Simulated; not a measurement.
# Simulated STM of Ta(110)-(2x1) missing row, part 3 of 4

What would an STM show on Ta(110)-(2x1) missing row at several biases?

Plane-wave DFT, PBE, built-in PAW (the session's first sound run).

So far, work function, upper face (eV): step 2 (relaxation) 3.74; step 3 (images and spectra) 3.76.

**4. Another functional: hamiltonian.xc = "lda"**

This step: plane-wave DFT, LDA, built-in PAW; Tersoff-Hamann images, but for the change named below.

The geometry is kept and the functional is LDA; other changes against the main runs: but for the change named below files.

Input file input.yaml:

```yaml
crystal:
  lattice:
    - [5.7330881731, 0.0, 0.0]
    - [0.9555146955, 2.7026036829, 0.0]
    - [0.0, 0.0, 24.0215703372]
  atoms:
    - { symbol: Ta, position: [0.0, 0.0, 0.3538486402] }
    - { symbol: Ta, position: [0.5, 0.0, 0.3538486402] }
    - { symbol: Ta, position: [0.25, 0.5, 0.4512828801] }
    - { symbol: Ta, position: [0.75, 0.5, 0.4512828801] }
    - { symbol: Ta, position: [-0.0057266208, 0.0459134694, 0.549458795] }
    - { symbol: Ta, position: [0.5057266208, -0.0459134694, 0.549458795] }
    - { symbol: Ta, position: [0.25, 0.5, 0.6328042972] }
kpoints:
  mp_grid: { grid: [12, 22, 1] }
hamiltonian:
  xc: lda
scf:
  occupations: { method: fermi_dirac, width: 0.05 }
  convergence: { dr2_threshold: 1.0e-09 }
  n_extra_bands: 17
efield:
  axis: 3
  dipole_correction: true
  ramp_position: 0.97
  ramp_width: 0.06
output:
  band_densities: [{ e_range: [-0.5, 0] }, { e_range: [0, 0.5] }]
  write_potential: true
  write_density: true
  volumetric_format: npy
```

Started as:

```bash
> dft run input.yaml --threads 4 --pin off --max-ram 6144MiB --backend cpu --events-out ev --progress --plain --runs-dir out
```

Numbers of over 12 decimals in the logs are rounded to 6 here.

What it wrote:

```text
[...]
Crystal: 7 atoms, lattice volume = 372.197 Å³
Basis set: ecut = 420 eV, 7281 PW (Γ)
Bands: 63, of which v1, the nominal top of the filled ones, is band 46 counted from 1 (45 counted from 0)
Symmetry: 2 space group operations
[...]
k-points: 134 of 264
[...]
SCF iter   1: F=—  HF=-67771.643449 eV  |F-HF|=—  |Δ(HF+E_count)|=         —  Δρ=5.65e-3  dr2=9.14e-1  ethr=1.77e-3  p=0.073 e·Å  D=3.54e-2 V/Å  ΔV_dip=-0.85 eV  dr2_dipole=2.05e-2  V_vac-E_F(+/−)=4.42/5.27 eV  ⟨swp⟩=8.6  Hψ=39709  notcnv=0  defer=402
[...]
SCF iter  10: F=-67771.585166 eV  HF=-67771.585166 eV  |F-HF|=4.07e-10  |Δ(HF+E_count)|=   7.38e-9  Δρ=2.78e-7  dr2=4.36e-10  ethr=1.10e-12  p=0.088 e·Å  D=4.28e-2 V/Å  ΔV_dip=-1.03 eV  dr2_dipole=1.01e-11  V_vac-E_F(+/−)=4.03/5.05 eV  ⟨swp⟩=15.4  Hψ=35231  notcnv=0
SCF 1 converged in 10 iterations: F = -67771.585166 eV  dr2 = 4.36e-10
[...]
SCF converged after 10 iterations
Free energy (F): -67771.585166 eV
[...]
Internal energy: -67771.502971 eV  (E = F + TS)
E sigma→0 (E₀):  -67771.544068 eV
Entropy (-TS):   -0.082195 eV (-11.742 meV/atom)
Fermi energy:    3.393735 eV
Dipole field:    D = 0.042824 V/Å  (p = 0.088085 e·Å, saw-weighted, corrected)
Work function:   Φ+ = 4.0259 eV   Φ− = 5.0546 eV
[...]
--- Band table (eV; the first three rows and the last of 134) ---
  k-point 0: bands = [... 42 lower, 2.9928, 3.1902, 3.6028, 3.6071, 3.7492, 4.1071, 4.5674, 4.8426, ... 13 higher]
  k-point 1: bands = [... 42 lower, 2.9899, 3.2108, 3.5173, 3.6195, 3.7631, 4.0223, 4.4350, 4.8384, ... 13 higher]
  k-point 2: bands = [... 42 lower, 2.9635, 3.2018, 3.3737, 3.6055, 3.7483, 3.8887, 4.1048, 4.7628, ... 13 higher]
  k-point 133: bands = [... 42 lower, 2.8386, 2.8477, 3.5165, 3.5233, 3.8855, 4.0077, 4.5868, 4.7117, ... 13 higher]
--- Band densities, each state counted as filled ---
  window                                       electrons  max residual (eV)  cut levels
  e_range: [-0.5, 0]                            5.393939             7.2e-6           0
  e_range: [0, 0.5]                             4.060606             1.4e-4           0
```

Wall time 24 s (4 threads of AMD EPYC 9R45, shared host); peak memory 3.2 GiB; 95 s of CPU time.

This step gave:

| Item | Value |
| --- | --- |
| energy at zero smearing | -67771.5441 eV |
| work function, upper face | 4.026 eV |
| work function, lower face | 5.055 eV |
| dipole along the normal | 0.08808 e·Å |
| decay constant at -0.5 V | 1.072 Å⁻¹ |
| decay constant at +0.5 V | 1.046 Å⁻¹ |
| step between the vacuum levels | -1.029 eV |

Tip height over the top atom over a1 and a2. Constant current at the density 1.381e-04 e/Å^3, sample bias -0.5 V.

Ten even steps from '_' (3.02 Å) to '@' (3.72 Å):
```
**##%%@@@@@@@@@@%%##**++--::______::--++
**##%%@@@@@@@@@@%%##**++--::______::--++
**##%%@@@@@@@@@@%%##**++--::______::--++
**##%%@@@@@@@@@@%%##**++--..______::--++
**%%%%@@@@@@@@@@%%##**++--..______::--++
**%%%%@@@@@@@@@@%%##**++--..______::--++
**%%%%@@@@@@@@@@%%##**++--..______::--++
**##%%@@@@@@@@@@%%##**++--..______::--++
**##%%@@@@@@@@@@%%##**++--..______..--++
**##%%@@@@@@@@@@%%##**++--..______..--++
**##%%@@@@@@@@@@%%##**++--..______..--++
**##%%@@@@@@@@@@%%##**++--::______..--++
**##%%@@@@@@@@@@%%%%**++--::______..--++
**##%%@@@@@@@@@@%%%%**++--::______..--++
**##%%@@@@@@@@@@%%%%**++--::______..--++
**##%%@@@@@@@@@@%%##**++--::______..--++
**##%%@@@@@@@@@@%%##**++--::______::--++
**##%%@@@@@@@@@@%%##**++--::______::--++
**##%%@@@@@@@@@@%%##**++--::______::--++
**##%%@@@@@@@@@@%%##**++--::______::--++
```
Columns: a1 from 0 to 0.95; rows upwards: a2 from 0 to 0.95.

Tip height over the top atom over a1 and a2. Constant current at the density 1.538e-04 e/Å^3, sample bias +0.5 V.

Values in Å, 12 rows by 16 columns, each cell a mean:
```
3.50 3.62 3.70 3.75 3.76 3.74 3.69 3.61 3.47 3.31 3.12 2.93 2.83 2.94 3.14 3.32
3.49 3.61 3.69 3.74 3.76 3.74 3.69 3.61 3.47 3.31 3.12 2.93 2.84 2.94 3.13 3.31
3.48 3.60 3.68 3.73 3.75 3.73 3.68 3.61 3.47 3.31 3.13 2.94 2.84 2.94 3.12 3.31
3.48 3.59 3.67 3.72 3.74 3.72 3.67 3.60 3.46 3.31 3.12 2.94 2.84 2.94 3.12 3.30
3.48 3.59 3.67 3.71 3.73 3.71 3.66 3.59 3.45 3.30 3.11 2.94 2.85 2.95 3.12 3.30
3.48 3.59 3.67 3.71 3.73 3.71 3.66 3.58 3.44 3.29 3.11 2.93 2.85 2.95 3.13 3.31
3.49 3.60 3.67 3.71 3.73 3.71 3.65 3.57 3.43 3.28 3.09 2.92 2.85 2.96 3.14 3.32
3.50 3.61 3.68 3.72 3.73 3.71 3.66 3.57 3.43 3.27 3.09 2.91 2.85 2.97 3.15 3.33
3.51 3.62 3.69 3.73 3.74 3.72 3.66 3.58 3.44 3.27 3.09 2.91 2.85 2.97 3.16 3.34
3.52 3.62 3.70 3.74 3.75 3.73 3.67 3.59 3.44 3.28 3.09 2.91 2.84 2.97 3.16 3.34
3.52 3.63 3.70 3.75 3.76 3.74 3.68 3.60 3.45 3.29 3.10 2.91 2.84 2.96 3.15 3.34
3.51 3.62 3.70 3.75 3.76 3.74 3.69 3.61 3.46 3.30 3.11 2.92 2.84 2.95 3.15 3.33
```
Columns: a1 from 0 to 0.95; rows upwards: a2 from 0 to 0.95.

The work function comes to 4.03 eV, +0.27 eV from the first level.

**5. Another functional: hamiltonian.xc = "r2scan"**

This step: plane-wave DFT, r2SCAN, built-in PAW; Tersoff-Hamann images, but for the change named below.

The geometry is kept and the functional is r2SCAN; other changes against the main runs: but for the change named below files and cutoff 420 → 500.

input.yaml, as its differences from that of step 4:

```diff
@@ -16,3 +16,3 @@
 hamiltonian:
-  xc: lda
+  xc: r2scan
 scf:
```

What it wrote:

```text
[...]
Crystal: 7 atoms, lattice volume = 372.197 Å³
Basis set: ecut = 500 eV, 9437 PW (Γ), exchange–correlation on 180×96×720 points (64 copies of the dense FFT grid, shifted against one another)
Bands: 63, of which v1, the nominal top of the filled ones, is band 46 counted from 1 (45 counted from 0)
Symmetry: 2 space group operations
[...]
k-points: 134 of 264
[...]
SCF iter   1: F=—  HF=-69603.981535 eV  |F-HF|=—  |Δ(HF+E_count)|=         —  Δρ=6.60e-3  dr2=1.44e0  dr2_τ=1.28e-1  ethr=1.77e-3  p=0.073 e·Å  D=3.54e-2 V/Å  ΔV_dip=-0.85 eV  dr2_dipole=3.88e-3  V_vac-E_F(+/−)=4.21/5.06 eV  ⟨swp⟩=8.7  Hψ=39805  notcnv=0  defer=453
[...]
SCF iter  11: F=-69604.032251 eV  HF=-69604.032251 eV  |F-HF|=1.02e-10  |Δ(HF+E_count)|=   1.15e-9  Δρ=1.96e-7  dr2=3.32e-10  dr2_τ=1.15e-11  ethr=1.10e-12  p=0.104 e·Å  D=5.08e-2 V/Å  ΔV_dip=-1.22 eV  dr2_dipole=2.12e-11  V_vac-E_F(+/−)=3.73/4.95 eV  ⟨swp⟩=15.0  Hψ=33726  notcnv=0
SCF 1 converged in 11 iterations: F = -69604.032251 eV  dr2 = 3.32e-10
[...]
SCF converged after 11 iterations
Free energy (F): -69604.032251 eV
[...]
Internal energy: -69603.953293 eV  (E = F + TS)
E sigma→0 (E₀):  -69603.992772 eV
Entropy (-TS):   -0.078958 eV (-11.280 meV/atom)
Fermi energy:    3.597487 eV
Dipole field:    D = 0.050777 V/Å  (p = 0.104442 e·Å, saw-weighted, corrected)
Work function:   Φ+ = 3.7293 eV   Φ− = 4.9490 eV
[...]
--- Band table (eV; the first three rows and the last of 134) ---
  k-point 0: bands = [... 42 lower, 3.2427, 3.4500, 3.7506, 3.9278, 4.0229, 4.1912, 4.6606, 5.2415, ... 13 higher]
  k-point 1: bands = [... 42 lower, 3.2333, 3.4666, 3.6778, 3.9318, 4.0183, 4.1369, 4.5362, 5.1785, ... 13 higher]
  k-point 2: bands = [... 42 lower, 3.1852, 3.4258, 3.5933, 3.8570, 3.8876, 4.1816, 4.2299, 4.9085, ... 13 higher]
  k-point 133: bands = [... 42 lower, 2.9713, 3.0155, 3.7036, 3.7323, 4.2007, 4.3085, 4.8858, 5.0023, ... 13 higher]
--- Band densities, each state counted as filled ---
  window                                       electrons  max residual (eV)  cut levels
  e_range: [-0.5, 0]                            5.174242             7.3e-6           0
  e_range: [0, 0.5]                             3.825758             6.1e-5           0
```

The job ended after 53 s (4 threads; peak memory 4.6 GiB; 3.5 min of CPU time).

Numbers from this step:

```
energy at zero smearing        : -69603.9928 eV
work function, upper face      : 3.729 eV
work function, lower face      : 4.949 eV
dipole along the normal        : 0.1044 e·Å
decay constant at -0.5 V       : 1.054 Å⁻¹
decay constant at +0.5 V       : 1.017 Å⁻¹
step between the vacuum levels : -1.220 eV
```

Tip height over the top atom over a1 and a2. Constant current at the density 1.326e-04 e/Å^3, sample bias -0.5 V.

Values in Å, 12 rows by 16 columns, each cell a mean:
```
3.52 3.60 3.66 3.69 3.69 3.67 3.63 3.55 3.46 3.33 3.21 3.12 3.11 3.19 3.32 3.44
3.52 3.60 3.66 3.69 3.69 3.67 3.63 3.55 3.46 3.32 3.21 3.11 3.11 3.19 3.32 3.44
3.52 3.60 3.66 3.69 3.69 3.67 3.63 3.55 3.45 3.32 3.20 3.11 3.10 3.19 3.32 3.44
3.52 3.60 3.66 3.69 3.69 3.67 3.63 3.54 3.45 3.32 3.19 3.10 3.09 3.18 3.32 3.43
3.52 3.60 3.66 3.69 3.69 3.67 3.63 3.55 3.45 3.32 3.19 3.10 3.09 3.17 3.31 3.43
3.51 3.59 3.66 3.69 3.70 3.68 3.63 3.55 3.46 3.32 3.19 3.09 3.09 3.17 3.31 3.43
3.51 3.59 3.65 3.69 3.70 3.68 3.63 3.55 3.46 3.32 3.20 3.10 3.09 3.17 3.30 3.42
3.51 3.59 3.65 3.69 3.70 3.68 3.64 3.56 3.47 3.33 3.20 3.10 3.09 3.17 3.30 3.42
3.51 3.59 3.65 3.68 3.69 3.68 3.64 3.56 3.47 3.33 3.21 3.11 3.09 3.17 3.31 3.42
3.51 3.59 3.65 3.68 3.69 3.68 3.64 3.56 3.47 3.34 3.21 3.11 3.10 3.18 3.31 3.42
3.51 3.59 3.65 3.68 3.69 3.67 3.63 3.56 3.47 3.34 3.22 3.12 3.11 3.18 3.31 3.43
3.52 3.59 3.65 3.68 3.69 3.67 3.63 3.56 3.47 3.33 3.21 3.12 3.11 3.19 3.32 3.43
```
Columns: a1 from 0 to 0.978; rows upwards: a2 from 0 to 0.958.

Tip height over the top atom over a1 and a2. Constant current at the density 1.884e-04 e/Å^3, sample bias +0.5 V.

Ten even steps from '_' (2.80 Å) to '@' (3.77 Å):
```
##%%%%@@@@@@@@@@@@@@%%##**==--..______::--++**
**##%%@@@@@@@@@@@@@@%%##**==--..______::--++**
**##%%@@@@@@@@@@@@@@%%##**++--..______..--++**
**##%%@@@@@@@@@@@@%%%%##**++--..______..--++**
**##%%@@@@@@@@@@@@%%%%##**++--..______..--==**
**##%%@@@@@@@@@@@@%%%%##**++--::______..--==**
**##%%@@@@@@@@@@@@%%%%##**==--::______..--==**
**##%%@@@@@@@@@@@@%%%%##**==--..______..--==**
**##%%@@@@@@@@@@@@%%%%##**==--..______::--==**
**##%%@@@@@@@@@@@@%%%%##**==--..______::--==**
**##%%@@@@@@@@@@@@%%####**==--..______::--==**
**##%%@@@@@@@@@@@@%%####++==--..______::--++**
**##%%@@@@@@@@@@@@%%####++==--..______::--++**
**##%%@@@@@@@@@@@@%%##**++==--..______::--++**
**##%%@@@@@@@@@@@@%%##**++==--..______::--++**
####%%@@@@@@@@@@@@%%##**++==--..______::--++**
####%%@@@@@@@@@@@@%%####++==--..______::--++**
##%%%%@@@@@@@@@@@@%%####++==--..______::--++**
##%%%%@@@@@@@@@@@@%%%%##++==--..______::--++**
##%%%%@@@@@@@@@@@@%%%%##++==--..______::--++**
##%%%%@@@@@@@@@@@@%%%%##**==--..______::--++**
##%%%%@@@@@@@@@@@@%%%%##**==--..______::--++**
##%%%%@@@@@@@@@@@@%%%%##**==--..______::--++**
##%%%%@@@@@@@@@@@@%%%%##**==--..______::--++**
```
Columns: a1 from 0 to 0.978; rows upwards: a2 from 0 to 0.958.

The work function comes to 3.73 eV, -0.03 eV from the first level.

**6. A changed input**

This step: plane-wave DFT, PBE, built-in PAW; Tersoff-Hamann images.

A run with a changed input: it repeats the earlier run that gave the images with kpoints.mp_grid.grid from [12, 22, 1] to [3, 6, 1]; its output block differs too.

input.yaml, as its differences from that of step 5:

```diff
@@ -14,5 +14,5 @@
 kpoints:
-  mp_grid: { grid: [12, 22, 1] }
+  mp_grid: { grid: [3, 6, 1] }
 hamiltonian:
-  xc: r2scan
+  xc: pbe
 scf:
```

What it wrote:

```text
[...]
Crystal: 7 atoms, lattice volume = 372.197 Å³
Basis set: ecut = 420 eV, 7281 PW (Γ)
Bands: 63, of which v1, the nominal top of the filled ones, is band 46 counted from 1 (45 counted from 0)
Symmetry: 2 space group operations
[...]
k-points: 10 of 18
[...]
SCF iter   1: F=—  HF=-69520.033174 eV  |F-HF|=—  |Δ(HF+E_count)|=         —  Δρ=5.28e-3  dr2=1.17e0  ethr=1.77e-3  p=0.073 e·Å  D=3.54e-2 V/Å  ΔV_dip=-0.85 eV  dr2_dipole=1.27e-1  V_vac-E_F(+/−)=4.07/4.92 eV  ⟨swp⟩=8.8  Hψ=2978  notcnv=0  defer=33
[...]
SCF iter  11: F=-69519.986264 eV  HF=-69519.986264 eV  |F-HF|=5.38e-10  |Δ(HF+E_count)|=   1.06e-8  Δρ=3.19e-7  dr2=7.32e-10  ethr=1.10e-12  p=0.097 e·Å  D=4.74e-2 V/Å  ΔV_dip=-1.14 eV  dr2_dipole=4.21e-12  V_vac-E_F(+/−)=3.71/4.85 eV  ⟨swp⟩=15.2  Hψ=2548  notcnv=0
SCF 1 converged in 11 iterations: F = -69519.986264 eV  dr2 = 7.32e-10
[...]
SCF converged after 11 iterations
Free energy (F): -69519.986264 eV
[...]
Internal energy: -69519.886947 eV  (E = F + TS)
E sigma→0 (E₀):  -69519.936606 eV
Entropy (-TS):   -0.099318 eV (-14.188 meV/atom)
Fermi energy:    3.684783 eV
Dipole field:    D = 0.047393 V/Å  (p = 0.097483 e·Å, saw-weighted, corrected)
Work function:   Φ+ = 3.7117 eV   Φ− = 4.8501 eV
[...]
--- Band table (eV; the first three rows and the last of 10) ---
  k-point 0: bands = [... 42 lower, 3.3102, 3.4976, 3.8759, 3.9474, 4.1008, 4.3618, 4.8123, 5.2159, ... 13 higher]
  k-point 1: bands = [... 42 lower, 3.1560, 3.4057, 3.5148, 3.5782, 3.6976, 3.8967, 4.3594, 4.4353, ... 13 higher]
  k-point 2: bands = [... 42 lower, 3.0430, 3.2215, 3.2939, 3.6703, 4.1278, 4.3410, 4.6878, 4.9796, ... 13 higher]
  k-point 9: bands = [... 42 lower, 2.9586, 3.1598, 3.2289, 3.4436, 3.5801, 3.7778, 4.2056, 4.4051, ... 13 higher]
--- Band densities, each state counted as filled ---
  window                                       electrons  max residual (eV)  cut levels
  e_range: [-0.5, 0]                            5.666667             6.0e-6           0
  e_range: [0, 0.5]                             4.000000             6.6e-5           0
```

It took 2.2 s on 4 threads; peak memory 0.91 GiB; 8.1 s of CPU time.

```csv
quantity,this run,earlier run,difference
"work function, upper face (eV)",3.712,3.755,-0.044
"work function, lower face (eV)",4.850,4.836,0.014
dipole along the normal (e·Å),0.09748,0.09250,0.0050
decay constant at -0.5 V (Å⁻¹),0.9979,1.024,-0.026
"corrugation at -0.5 V, setpoint from 3.5 Å (Å)",0.6917,0.7244,-0.033
decay constant at +0.5 V (Å⁻¹),1.029,0.9968,0.032
"corrugation at +0.5 V, setpoint from 3.5 Å (Å)",1.065,1.026,0.038
```

What moves beyond 0.01 in its unit (for the dipole 0.5 % and 5e-5 e·Å, for corrugations under 0.1 Å a tenth of their size): dipole along the normal (+0.00498 e·Å), work function, upper face (-0.0438 eV), corrugation at +0.5 V, setpoint from 3.5 Å (+0.0384 Å), corrugation at -0.5 V, setpoint from 3.5 Å (-0.0328 Å) and decay constant at +0.5 V (+0.0318 Å⁻¹), among others.

The change shows in the results, which are not taken further.

[end of part 3 of 4]

[Logs are printed without paths, hosts, clocks, repeated set-up lines and the standing remarks that a program may print on its own settings, such as how far it seeks lower states.]

[Hosts, paths, dates, database ids (printed as entryN), source tags and the programs' standing remarks are cut or masked in the printed files.]
